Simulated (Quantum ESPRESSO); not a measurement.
## BN (2H polytype, cell built by hand): band edges, effective masses and transport

How do electrons and holes move in BN (2H polytype, cell built by hand)? Find the band edges, their curvature and the transport coefficients against doping.

Program: Quantum ESPRESSO 7.5. Level of theory: DFT PBEsol, scalar-relativistic, plane waves, GBRV ultrasoft pseudopotentials. Results are calculated unless marked as measured.

### Step 1. The structure

It takes space group P6_3mc (No. 186, hexagonal). The conventional cell has a = 2.550 Å, b = 2.550 Å, c = 4.164 Å, α = 90.00°, β = 90.00°, γ = 120.00°. Nearest to B lie 4 N at 1.56 Å. Nearest to N lie 4 B at 1.56 Å. Farther neighbours and most contacts between anions are not listed.

### Step 2. A first look on a coarse mesh

A cheap first run: it tells metal from semiconductor and sets the mesh and the occupations of what follows.

probe.in reads:

```
&CONTROL
  calculation = 'scf'
  prefix      = 'x'
  outdir      = './tmp'
  pseudo_dir  = './pseudo'
  tprnfor     = .true.
  tstress     = .true.
  verbosity   = 'high'
/
&SYSTEM
  ibrav       = 0
  nat         = 4
  ntyp        = 2
  ecutwfc     = 45.0
  ecutrho     = 270.0
  occupations = 'smearing'
  smearing    = 'gaussian'
  degauss     = 0.01
/
&ELECTRONS
  conv_thr         = 1.0d-07
  mixing_beta      = 0.7
  electron_maxstep = 100
/
ATOMIC_SPECIES
 B      10.8100  B.upf
 N      14.0070  N.upf
CELL_PARAMETERS angstrom
     2.550000000    0.000000000    0.000000000
    -1.275000000    2.208365000    0.000000000
     0.000000000    0.000000000    4.164133000
ATOMIC_POSITIONS crystal
 B      0.333333000   0.666667000   0.000000000
 B      0.666667000   0.333333000   0.500000000
 N      0.333333000   0.666667000   0.375000000
 N      0.666667000   0.333333000   0.875000000
K_POINTS automatic
 9 9 4 0 0 0
```

Launch:

```bash
$ OMP_NUM_THREADS=1 mpirun -n 4 pw.x -nk 4 -in probe.in > probe.out
```

Log:

```text
Program PWSCF v.7.5

     This program is part of the open-source Quantum ESPRESSO suite
     for quantum simulation of materials; please cite
         "P. Giannozzi et al., J. Phys.:Condens. Matter 21 395502 (2009);
         "P. Giannozzi et al., J. Phys.:Condens. Matter 29 465901 (2017);
         "P. Giannozzi et al., J. Chem. Phys. 152 154105 (2020);
     in publications or presentations arising from this work. More details at

     Message from routine setup:
     using ibrav=0 with symmetry is DISCOURAGED, use correct ibrav instead

     G-vector sticks info
     --------------------
     sticks:   dense  smooth     PW     G-vecs:    dense   smooth      PW
     Sum         433     295     91                11801     6459    1189

     Using Slab Decomposition

     bravais-lattice index     =            0
     lattice parameter (alat)  =       4.8188  a.u.
     unit-cell volume          =     158.2458 (a.u.)^3
     number of atoms/cell      =            4
     number of atomic types    =            2
     number of electrons       =        16.00
     number of Kohn-Sham states=           12
     kinetic-energy cutoff     =      45.0000  Ry
     charge density cutoff     =     270.0000  Ry
     scf convergence threshold =      1.0E-07
     mixing beta               =       0.7000
     number of iterations used =            8  plain     mixing
     Exchange-correlation= SLA  PW   PSX  PSC
                           (   1   4  10   8   0   0   0)

     celldm(1)=   4.818802  celldm(2)=   0.000000  celldm(3)=   0.000000
     celldm(4)=   0.000000  celldm(5)=   0.000000  celldm(6)=   0.000000

     crystal axes: (cart. coord. in units of alat)
               a(1) = (   1.000000   0.000000   0.000000 )
               a(2) = (  -0.500000   0.866025   0.000000 )
               a(3) = (   0.000000   0.000000   1.632993 )

     reciprocal axes: (cart. coord. in units 2 pi/alat)
               b(1) = (  1.000000  0.577350 -0.000000 )
               b(2) = (  0.000000  1.154700  0.000000 )
               b(3) = (  0.000000 -0.000000  0.612372 )

     PseudoPot. # 1 for B  read from file:
     ./pseudo/B.upf
     Pseudo is Ultrasoft + core correction, Zval =  3.0
     Using radial grid of  781 points,  4 beta functions with:
                l(1) =   0
                l(2) =   0
                l(3) =   1
                l(4) =   1
     Q(r) pseudized with  8 coefficients,  rinner =    1.100   1.100   1.100

     PseudoPot. # 2 for N  read from file:
     ./pseudo/N.upf
     Pseudo is Ultrasoft + core correction, Zval =  5.0
     Using radial grid of  729 points,  4 beta functions with:
                l(1) =   0
                l(2) =   0
                l(3) =   1
                l(4) =   1
     Q(r) pseudized with  8 coefficients,  rinner =    0.900   0.900   0.900

     atomic species   valence    mass     pseudopotential
     B                 3.00    10.81000     B ( 1.00)
     N                 5.00    14.00700     N ( 1.00)

     12 Sym. Ops. (no inversion) found ( 6 have fractional translation)

                                    s                        frac. trans.

      isym =  1     identity

 cryst.   s( 1) = (     1          0          0      )
                  (     0          1          0      )
                  (     0          0          1      )

 cart.    s( 1) = (  1.0000000  0.0000000  0.0000000 )
                  (  0.0000000  1.0000000  0.0000000 )
                  (  0.0000000  0.0000000  1.0000000 )

      isym =  2     180 deg rotation - cart. axis [0,0,1]

 cryst.   s( 2) = (    -1          0          0      )    f =(  0.0000000 )
                  (     0         -1          0      )       (  0.0000000 )
                  (     0          0          1      )       ( -0.5000000 )

 cart.    s( 2) = ( -1.0000000  0.0000000  0.0000000 )    f =(  0.0000000 )
                  (  0.0000000 -1.0000000  0.0000000 )       (  0.0000000 )
                  (  0.0000000  0.0000000  1.0000000 )       ( -0.8164967 )

      isym =  3      60 deg rotation - cryst. axis [0,0,1]

 cryst.   s( 3) = (     1          1          0      )    f =(  0.0000010 )
                  (    -1          0          0      )       (  0.0000000 )
                  (     0          0          1      )       ( -0.5000000 )

 cart.    s( 3) = (  0.5000000 -0.8660253  0.0000000 )    f =(  0.0000010 )
                  (  0.8660255  0.5000000  0.0000000 )       (  0.0000000 )
                  (  0.0000000  0.0000000  1.0000000 )       ( -0.8164967 )

      isym =  4      60 deg rotation - cryst. axis [0,0,-1]

 cryst.   s( 4) = (     0         -1          0      )    f =(  0.0000000 )
                  (     1          1          0      )       ( -0.0000010 )
                  (     0          0          1      )       ( -0.5000000 )

 cart.    s( 4) = (  0.5000000  0.8660253  0.0000000 )    f =(  0.0000005 )
                  ( -0.8660255  0.5000000  0.0000000 )       ( -0.0000009 )
                  (  0.0000000  0.0000000  1.0000000 )       ( -0.8164967 )

      isym =  5     120 deg rotation - cryst. axis [0,0,1]

 cryst.   s( 5) = (     0          1          0      )
                  (    -1         -1          0      )
                  (     0          0          1      )

 cart.    s( 5) = ( -0.5000000 -0.8660253  0.0000000 )
                  (  0.8660255 -0.5000000  0.0000000 )
                  (  0.0000000  0.0000000  1.0000000 )

      isym =  6     120 deg rotation - cryst. axis [0,0,-1]

 cryst.   s( 6) = (    -1         -1          0      )
                  (     1          0          0      )
                  (     0          0          1      )

 cart.    s( 6) = ( -0.5000000  0.8660253  0.0000000 )
                  ( -0.8660255 -0.5000000  0.0000000 )
                  (  0.0000000  0.0000000  1.0000000 )

      isym =  7     inv. 180 deg rotation - cart. axis [0,1,0]

 cryst.   s( 7) = (     1          0          0      )    f =(  0.0000010 )
                  (    -1         -1          0      )       (  0.0000000 )
                  (     0          0          1      )       ( -0.5000000 )

 cart.    s( 7) = (  1.0000000  0.0000000  0.0000000 )    f =(  0.0000010 )
                  (  0.0000000 -1.0000000  0.0000000 )       (  0.0000000 )
                  (  0.0000000  0.0000000  1.0000000 )       ( -0.8164967 )

      isym =  8     inv. 180 deg rotation - cart. axis [1,0,0]

 cryst.   s( 8) = (    -1          0          0      )
                  (     1          1          0      )
                  (     0          0          1      )

[...]
k = 0.1111 0.4491 0.0000 (   811 PWs)   bands (ev):

[...]
k = 0.1111 0.4491 0.1531 (   810 PWs)   bands (ev):

[...]
k = 0.1111 0.4491-0.3062 (   806 PWs)   bands (ev):

[...]
k = 0.1111 0.5774 0.0000 (   808 PWs)   bands (ev):

[...]
k = 0.1111 0.5774 0.1531 (   811 PWs)   bands (ev):

[...]
k = 0.1111 0.5774-0.3062 (   808 PWs)   bands (ev):

[...]
k = 0.2222 0.3849 0.0000 (   813 PWs)   bands (ev):

[...]
k = 0.2222 0.3849 0.1531 (   806 PWs)   bands (ev):

[...]
occupation numbers
[...]
k = 0.2222 0.3849-0.3062 (   818 PWs)   bands (ev):

[...]
occupation numbers
[...]
k = 0.2222 0.5132 0.0000 (   811 PWs)   bands (ev):

[...]
occupation numbers
[...]
k = 0.2222 0.5132 0.1531 (   811 PWs)   bands (ev):

[...]
occupation numbers
[...]
k = 0.2222 0.5132-0.3062 (   800 PWs)   bands (ev):

    -3.9371  -3.9371   2.1413   2.1413   4.7592   4.7592   8.2861   8.2861
    20.0630  20.0630  22.4476  22.4476

     occupation numbers
     1.0000   1.0000   1.0000   1.0000   1.0000   1.0000   1.0000   1.0000
     0.0000   0.0000   0.0000   0.0000

          k = 0.3333 0.5774 0.0000 (   801 PWs)   bands (ev):

    -3.7362  -3.7362   1.9604   4.1931   4.1931   5.8753   5.8754   5.9648
    16.4149  25.1085  25.2037  25.2041

     occupation numbers
     1.0000   1.0000   1.0000   1.0000   1.0000   1.0000   1.0000   1.0000
     0.0000   0.0000   0.0000   0.0000

          k = 0.3333 0.5774 0.1531 (   807 PWs)   bands (ev):

    -3.6556  -3.6555   2.3716   3.0846   3.0846   5.0852   7.3421   7.3422
    18.0593  22.5198  22.5198  24.4302

     occupation numbers
     1.0000   1.0000   1.0000   1.0000   1.0000   1.0000   1.0000   1.0000
     0.0000   0.0000   0.0000   0.0000

          k = 0.3333 0.5774-0.3062 (   798 PWs)   bands (ev):

    -3.5691  -3.5691   2.4406   2.4406   3.5295   3.5295   8.4103   8.4103
    20.8729  20.8729  21.5849  21.5849

     occupation numbers
     1.0000   1.0000   1.0000   1.0000   1.0000   1.0000   1.0000   1.0000
     0.0000   0.0000   0.0000   0.0000

     the Fermi energy is    12.6785 ev

!    total energy              =     -53.29059276 Ry
     estimated scf accuracy    <       0.00000002 Ry
     smearing contrib. (-TS)   =      -0.00000000 Ry
     internal energy E=F+TS    =     -53.29059276 Ry

     The total energy is F=E-TS. E is the sum of the following terms:
     one-electron contribution =       9.24787800 Ry
     hartree contribution      =       7.16231802 Ry
     xc contribution           =     -16.96114808 Ry
     ewald contribution        =     -52.73964069 Ry

     convergence has been achieved in   8 iterations

     Forces acting on atoms (cartesian axes, Ry/au):

     atom    1 type  1   force =     0.00000000   -0.00000000    0.00094171
     atom    2 type  1   force =     0.00000000    0.00000000    0.00094171
     atom    3 type  2   force =     0.00000000   -0.00000000   -0.00094171
     atom    4 type  2   force =     0.00000000    0.00000000   -0.00094171
     The non-local contrib.  to forces
     atom    1 type  1   force =     0.00000000    0.00000000   -0.00217694
     atom    2 type  1   force =     0.00000000    0.00000000   -0.00217694
     atom    3 type  2   force =     0.00000000    0.00000000   -0.00674188
     atom    4 type  2   force =     0.00000000   -0.00000000   -0.00674188
     The ionic contribution  to forces
     atom    1 type  1   force =     0.00001053   -0.00000552    0.05120606
     atom    2 type  1   force =    -0.00001053    0.00000552    0.05120606
     atom    3 type  2   force =     0.00001109   -0.00000579   -0.05120606
     atom    4 type  2   force =    -0.00001109    0.00000579   -0.05120606
     The local contribution  to forces
     atom    1 type  1   force =    -0.00000003   -0.00000034   -0.04830790
     atom    2 type  1   force =     0.00000009    0.00000031   -0.04831425
     atom    3 type  2   force =     0.00002074   -0.00001223    0.05689574
     atom    4 type  2   force =    -0.00006221    0.00003618    0.05689821
     The core correction contribution to forces
[...]
The Hubbard contrib.    to forces
     atom    1 type  1   force =     0.00000000    0.00000000    0.00000000
     atom    2 type  1   force =     0.00000000    0.00000000    0.00000000
     atom    3 type  2   force =     0.00000000    0.00000000    0.00000000
     atom    4 type  2   force =     0.00000000    0.00000000    0.00000000
     The SCF correction term to forces
     atom    1 type  1   force =     0.00000000   -0.00000000    0.00000109
     atom    2 type  1   force =    -0.00000000    0.00000000    0.00000109
     atom    3 type  2   force =    -0.00000000    0.00000000    0.00000803
     atom    4 type  2   force =     0.00000000   -0.00000000    0.00000803

     Total force =     0.001883     Total SCF correction =     0.000011

     Computing stress (Cartesian axis) and pressure

          total   stress  (Ry/bohr**3)                   (kbar)     P=       16.12
  -0.00017877  -0.00000000   0.00000000          -26.30       -0.00        0.00
  -0.00000000  -0.00017877   0.00000000           -0.00      -26.30        0.00
   0.00000000   0.00000000   0.00068619            0.00        0.00      100.94

     kinetic stress (kbar)  18679.47      0.00      0.00
                                0.00  18679.46      0.00
                                0.00      0.00  18756.16

     local   stress (kbar)  -3444.04     -0.03      0.00
                               -0.03  -3444.07     -0.00
                                0.00     -0.00  -4365.53

     nonloc. stress (kbar)   3771.39     -0.00     -0.00
                               -0.00   3771.39      0.00
                               -0.00      0.00   3764.85

     hartree stress (kbar)   2126.58     -0.00      0.00
                               -0.00   2126.58     -0.00
                                0.00     -0.00   2404.92

     exc-cor stress (kbar)  -2567.09      0.00     -0.00
                                0.00  -2567.09      0.00
                               -0.00      0.00  -2565.68

     corecor stress (kbar)  -2017.50     -0.00      0.00
                               -0.00  -2017.50     -0.00
                                0.00     -0.00  -2017.27

     ewald   stress (kbar) -16575.12      0.05     -0.00
                                0.05 -16575.06      0.00
                               -0.00      0.00 -15876.51

     hubbard stress (kbar)      0.00      0.00      0.00
                                0.00      0.00      0.00
                                0.00      0.00      0.00

     DFT-D   stress (kbar)      0.00      0.00      0.00
[...]
XDM     stress (kbar)      0.00      0.00      0.00
[...]
dft-nl  stress (kbar)      0.00      0.00      0.00
                                0.00      0.00      0.00
                                0.00      0.00      0.00

     TS-vdW  stress (kbar)      0.00      0.00      0.00
                                0.00      0.00      0.00
                                0.00      0.00      0.00

     MDB     stress (kbar)      0.00      0.00      0.00
                                0.00      0.00      0.00
                                0.00      0.00      0.00

     3D-RISM stress (kbar)      0.00      0.00      0.00
                                0.00      0.00      0.00
                                0.00      0.00      0.00

     Writing all to output data dir ./tmp/x.save/ :
     XML data file, charge density, pseudopotentials, collected wavefunctions

   JOB DONE.
```

Run time: 2.5 s. Hardware: 4 MPI ranks of Arm Neoverse V1, shared host; peak memory 0.08 GiB.

A gap read on the k-mesh alone can miss the band edges.

Numbers from this step:

```yaml
free_energy: -725.0555 eV
energy_per_atom: -181.2639 eV
volume_per_atom: 5.862 Å³
pressure: 1.611 GPa
gap_on_the_ground_state_mesh: 5.024 eV
```

The cell starts compressed (1.6 GPa), and the mesh shows a gap of 5.02 eV.

(Continued in part 2 of 5.)

[Launcher and loader lines and one remark on files are left out of these logs.]

[Logs are printed without paths, hosts, clocks, repeated set-up lines and the standing remarks that a program may print on its own settings, such as how far it seeks lower states.]

[Hosts, paths, dates, database ids (printed as entryN), source tags and the programs' standing remarks are cut or masked in the printed files.]
